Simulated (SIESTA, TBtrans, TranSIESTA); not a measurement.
# Transport through 9 atomic layers of GaP(001), P-terminated, between Fe(100) leads, part 2 of 2

How much does the conductance of 9 atomic layers of GaP(001), P-terminated, between Fe(100) leads change when one lead's moments are turned? The current runs along the third cell vector; the first and last atoms are layers of the leads.

SIESTA 5.4.2, TranSIESTA 5.4.2 and TBtrans 5.4.2; LDA, numerical atomic orbitals (SZP), PseudoDojo norm-conserving files converted to PSML; Green functions with half-infinite leads (the session's first sound run).

So far, conductance (G₀): step 4 (T(E) at 0 V, case parallel) 0.0620.

## Step 6: The junction at zero bias, case antiparallel

This step: LDA, numerical atomic orbitals (SZP), PseudoDojo norm-conserving files converted to PSML; open system by non-equilibrium Green functions (TranSIESTA 5.4.2).

System of this step: 9 atomic layers of GaP(001), P-terminated, between Fe(100) leads, antiparallel. The cell holds 43 atoms: 34 Fe, 5 P and 4 Ga. Its edges and angles: a = 4.002 Å, b = 4.002 Å, c = 36.286 Å, α = 90.0°, β = 90.0°, γ = 90.0°. Regions: left electrode layer, 12 atoms (12 Fe); scattering region, 19 atoms (10 Fe, 5 P and 4 Ga); right electrode layer, 12 atoms (12 Fe). The structure's axis is c.

Changed here: antiparallel.

Contents of DEV.fdf:

```
SystemLabel DEV
NumberOfAtoms 43
NumberOfSpecies 3
%block ChemicalSpeciesLabel
  1 26 Fe
  2 15 P
  3 31 Ga
%endblock ChemicalSpeciesLabel
LatticeConstant 1.0 Ang
%block LatticeVectors
  4.002224 0.000000 0.000000
  0.000000 4.002224 0.000000
  0.000000 0.000000 36.285825
%endblock LatticeVectors
AtomicCoordinatesFormat Ang
%block AtomicCoordinatesAndAtomicSpecies
  0.000000 0.000000 0.707500 1
  2.001112 2.001112 0.707500 1
  2.001112 0.000000 2.122500 1
  0.000000 2.001112 2.122500 1
  0.000000 0.000000 3.537500 1
  2.001112 2.001112 3.537500 1
  2.001112 0.000000 4.952500 1
  0.000000 2.001112 4.952500 1
  0.000000 0.000000 6.367500 1
  2.001112 2.001112 6.367500 1
  2.001112 0.000000 7.782500 1
  0.000000 2.001112 7.782500 1
  0.000000 0.000000 9.197500 1
  2.001112 2.001112 9.197500 1
  2.001112 0.000000 10.612500 1
  0.000000 2.001112 10.612500 1
  0.000000 0.000000 12.060412 2
  2.001112 0.000000 13.404162 3
  2.001112 2.001112 14.747912 2
  0.000000 2.001112 16.091662 3
  0.000000 0.000000 17.435412 2
  2.001112 0.000000 18.779162 3
  2.001112 2.001112 20.122912 2
  0.000000 2.001112 21.466662 3
  0.000000 0.000000 22.810412 2
  2.001112 0.000000 24.258325 1
  0.000000 2.001112 24.258325 1
  0.000000 0.000000 25.673325 1
  2.001112 2.001112 25.673325 1
  2.001112 0.000000 27.088325 1
  0.000000 2.001112 27.088325 1
  0.000000 0.000000 28.503325 1
  2.001112 2.001112 28.503325 1
  2.001112 0.000000 29.918325 1
  0.000000 2.001112 29.918325 1
  0.000000 0.000000 31.333325 1
  2.001112 2.001112 31.333325 1
  2.001112 0.000000 32.748325 1
  0.000000 2.001112 32.748325 1
  0.000000 0.000000 34.163325 1
  2.001112 2.001112 34.163325 1
  2.001112 0.000000 35.578325 1
  0.000000 2.001112 35.578325 1
%endblock AtomicCoordinatesAndAtomicSpecies
%block DM.InitSpin
  1 2.50
  2 2.50
  3 2.50
  4 2.50
  5 2.50
  6 2.50
  7 2.50
  8 2.50
  9 2.50
  10 2.50
  11 2.50
  12 2.50
  13 2.50
  14 2.50
  15 2.50
  16 2.50
  26 -2.50
  27 -2.50
  28 -2.50
  29 -2.50
  30 -2.50
  31 -2.50
  32 -2.50
  33 -2.50
  34 -2.50
  35 -2.50
  36 -2.50
  37 -2.50
  38 -2.50
  39 -2.50
  40 -2.50
  41 -2.50
  42 -2.50
  43 -2.50
%endblock DM.InitSpin
XC.Functional LDA
XC.Authors PW92
PAO.BasisSize SZP
PAO.EnergyShift 0.01 Ry
PAO.SplitNorm 0.15
Mesh.Cutoff 300 Ry
ElectronicTemperature 300 K
Spin polarized
MaxSCFIterations 200
SCF.MustConverge true
SCF.DM.Tolerance 0.002
SCF.H.Tolerance 0.03 eV
TS.SCF.DM.Tolerance 0.0001
TS.SCF.H.Tolerance 2.205e-04 Ry
SCF.Mixer.Method Pulay
SCF.Mixer.Weight 0.05
SCF.Mixer.History 10
WriteMullikenPop 1
%block kgrid.MonkhorstPack
  6 0 0 0.0
  0 6 0 0.0
  0 0 2 0.0
%endblock kgrid.MonkhorstPack
%block TS.Elecs
  Left
  Right
%endblock TS.Elecs
%block TS.Elec.Left
  HS ELEC.TSHS
  DM-init bulk
  chemical-potential Left
  semi-inf-direction -A3
  electrode-position 1
  bulk true
  Eta 0.0001 eV
  Out-of-core true
  tbt.Out-of-core false
%endblock TS.Elec.Left
%block TS.Elec.Right
  HS ELECR.TSHS
  DM-init bulk
  chemical-potential Right
  semi-inf-direction +A3
  electrode-position end -1
  bulk true
  Eta 0.0001 eV
  Out-of-core true
  tbt.Out-of-core false
%endblock TS.Elec.Right
%block TS.ChemPots
  Left
  Right
%endblock TS.ChemPots
%block TS.ChemPot.Left
  mu V/2
  contour.eq
    begin
      C-Left
      T-Left
    end
%endblock TS.ChemPot.Left
%block TS.Contour.C-Left
  part circle
  from -110.0 eV + V/2 to -10 kT + V/2
  points 40
  method g-legendre
%endblock TS.Contour.C-Left
%block TS.Contour.T-Left
  part tail
  from prev to inf
  points 10
  method g-fermi
%endblock TS.Contour.T-Left
%block TS.ChemPot.Right
  mu -V/2
  contour.eq
    begin
      C-Right
      T-Right
    end
%endblock TS.ChemPot.Right
%block TS.Contour.C-Right
  part circle
  from -110.0 eV - V/2 to -10 kT - V/2
  points 40
  method g-legendre
%endblock TS.Contour.C-Right
%block TS.Contour.T-Right
  part tail
  from prev to inf
  points 10
  method g-fermi
%endblock TS.Contour.T-Right
TS.Elecs.Neglect.Principal true
TS.Contours.Eq.Pole 2.5 eV
%block TS.Contours.nEq
  neq
%endblock TS.Contours.nEq
%block TS.Contour.nEq.neq
  part line
  from -|V|/2 - 5 kT to |V|/2 + 5 kT
  delta 0.02 eV
  method mid-rule
%endblock TS.Contour.nEq.neq
Diag.ParallelOverK true
SaveElectrostaticPotential true
DM.UseSaveDM true
SolutionMethod transiesta
TS.Voltage 0 eV
TS.SCF.dQ.Converge false
TS.Contours.nEq.Eta 0.005 eV
```

The run is started by

```
> OMP_NUM_THREADS=1 mpirun -n 4 siesta DEV.fdf > antiparallel.scf0.out
```

The job ended after 41 min (4 MPI ranks of Intel Xeon Platinum 8259CL at 2.50GHz (Skylake/Cascade Lake), shared host; peak memory 1.6 GiB).

Numbers from this step:

- orbitals: 543
- excess charge of the open region: 0.0384 e

Mulliken moment by element, in μB:

```tsv
element	atoms	mean	spread (r.m.s.)	least	largest
Fe	34	-0.12	2.12	-2.24	2.24
P	5	0.00	0.05	-0.08	0.08
Ga	4	0.00	0.02	-0.03	0.03
```

The atoms farthest from the mean of their element:

```tsv
atom	x, y, z (Å)	Mulliken moment (μB)
Fe16	0.00, 2.00, 10.61	2.24
Fe15	2.00, 0.00, 10.61	2.20
Fe13	0.00, 0.00, 9.20	2.18
Fe12	0.00, 2.00, 7.78	2.11
Fe11	2.00, 0.00, 7.78	2.11
Fe1	0.00, 0.00, 0.71	2.11
Fe2	2.00, 2.00, 0.71	2.11
Fe3	2.00, 0.00, 2.12	2.11
```

The open region is not held to a fixed charge; it ends 0.038 electron over neutrality, which can shift levels. The largest force on an atom between the electrode layers and over 3 Å from them is 2.8 eV/Å, so this geometry lies well off its minimum at this level.

## Step 7: T(E) at 0 V, case antiparallel

This step: LDA, numerical atomic orbitals (SZP), PseudoDojo norm-conserving files converted to PSML; open system by non-equilibrium Green functions (TBtrans 5.4.2).

Contents of TBT.fdf:

```
TS.Voltage 0 eV
%block TBT.k
  12 0 0 0.0
  0 12 0 0.0
  0 0 1 0.0
%endblock TBT.k
%block TBT.Contour.line
  from -1.02 eV to 1.02 eV
  delta 0.04 eV
  method mid-rule
%endblock TBT.Contour.line
TBT.T.Bulk true
TBT.DOS.Gf true
TBT.T.Eig 0
TBT.Elecs.Eta 0.0001 eV
%include DEV.fdf
```

The run is started by

```
> OMP_NUM_THREADS=1 mpirun -n 4 tbtrans TBT.fdf > antiparallel.tbt0.out
```

It took 19 min on 4 MPI ranks; peak memory 0.31 GiB.

Numbers from this step:

- transmission of spin up: 0.06867
- transmission of spin down: 0.06866
- conductance: 0.06668 G₀
- conductance per area: 3.23e13 S/m²

Each spin. Transmission against energy, zero at the Fermi level:

```tsv
energy (eV)	up	down
-1.000	0.0145	0.0144
-0.960	0.0171	0.0175
-0.880	0.0179	0.0179
-0.840	0.0178	0.0177
-0.800	0.0165	0.0165
-0.720	0.0175	0.0184
-0.680	0.0197	0.0201
-0.640	0.0223	0.0225
-0.560	0.0243	0.0246
-0.520	0.0242	0.0241
-0.440	0.0246	0.0247
-0.400	0.0243	0.0245
-0.360	0.0301	0.0301
-0.280	0.0277	0.0274
-0.240	0.0264	0.0266
-0.200	0.0399	0.0404
-0.120	0.0867	0.0904
-0.080	0.0547	0.0550
-0.040	0.0651	0.0653
0.000	0.0687	0.0687
0.040	0.0656	0.0654
0.080	0.0774	0.0763
0.120	0.0654	0.0650
0.200	0.0479	0.0479
0.240	0.0448	0.0449
0.280	0.0612	0.0633
0.360	0.0235	0.0241
0.400	0.0215	0.0219
0.440	0.0192	0.0190
0.480	0.0342	0.0342
0.520	0.0273	0.0272
0.560	0.0243	0.0246
0.640	0.0181	0.0180
0.680	0.0212	0.0207
0.720	0.0303	0.0296
0.800	0.0813	0.0797
0.840	0.0815	0.0804
0.880	0.0846	0.0848
0.960	0.0908	0.0909
1.000	0.102	0.102
```

The conductance is 0.0667 G0, 7.5 % over that of the case parallel. Per area that is a resistance of 0.0310 Ω µm².

## Step 8: Magnetoresistance

This step: magnetoresistance from the two alignments (SIESTA post-processed).

The two alignments give the magnetoresistance, (G parallel − G antiparallel) / G antiparallel.

This step gave:

* conductance, parallel: 0.06205 G₀
* conductance, antiparallel: 0.06668 G₀
* magnetoresistance: -6.943 %

## Step 9: Summary of results

* conductance, parallel: 0.0620 G₀
* conductance, antiparallel: 0.0667 G₀
* magnetoresistance: -6.94 %

In words: Turning one lead's moments takes the conductance from 0.0620 to 0.0667 G0, a magnetoresistance of (0.06205 − 0.06668) / 0.06668 = -6.94 %. In the case parallel the junction passes 2.2 % of what the lead's channels allow. Its spin polarisation (up − down)/(up + down) at the Fermi level is -9.3 %, and it runs from -20 to -1.3 % within 0.08 eV. The geometry stands as built, unrelaxed; at zero bias the first case bears forces up to 2.8 eV/Å on atoms away from the electrode layers. In the case antiparallel T(E), summed over spins, doesn't run one way near the Fermi level; it lies from 0.11 to 0.15 within 0.08 eV. The transverse mesh and the energy step were not refined, so the conductance is not shown to be converged. TranSIESTA warns that the electrodes have fewer than the 20 k-points along the current that it recommends. The barrier is strained to the lead's lattice, with one termination and registry; semilocal functionals give it too small a gap. Moments are collinear throughout. Of the session's 8 records, 1 is not shown: repeated electrode runs and relaxations, cycles of the same form as earlier ones, some side tests of settings, or summaries that rest on unsound runs.

[Logs are printed without paths, hosts, clocks, repeated set-up lines and the standing remarks that a program may print on its own settings, such as how far it seeks lower states.]

[Hosts, paths, dates, database ids (printed as entryN), source tags and the programs' standing remarks are cut or masked in the printed files.]
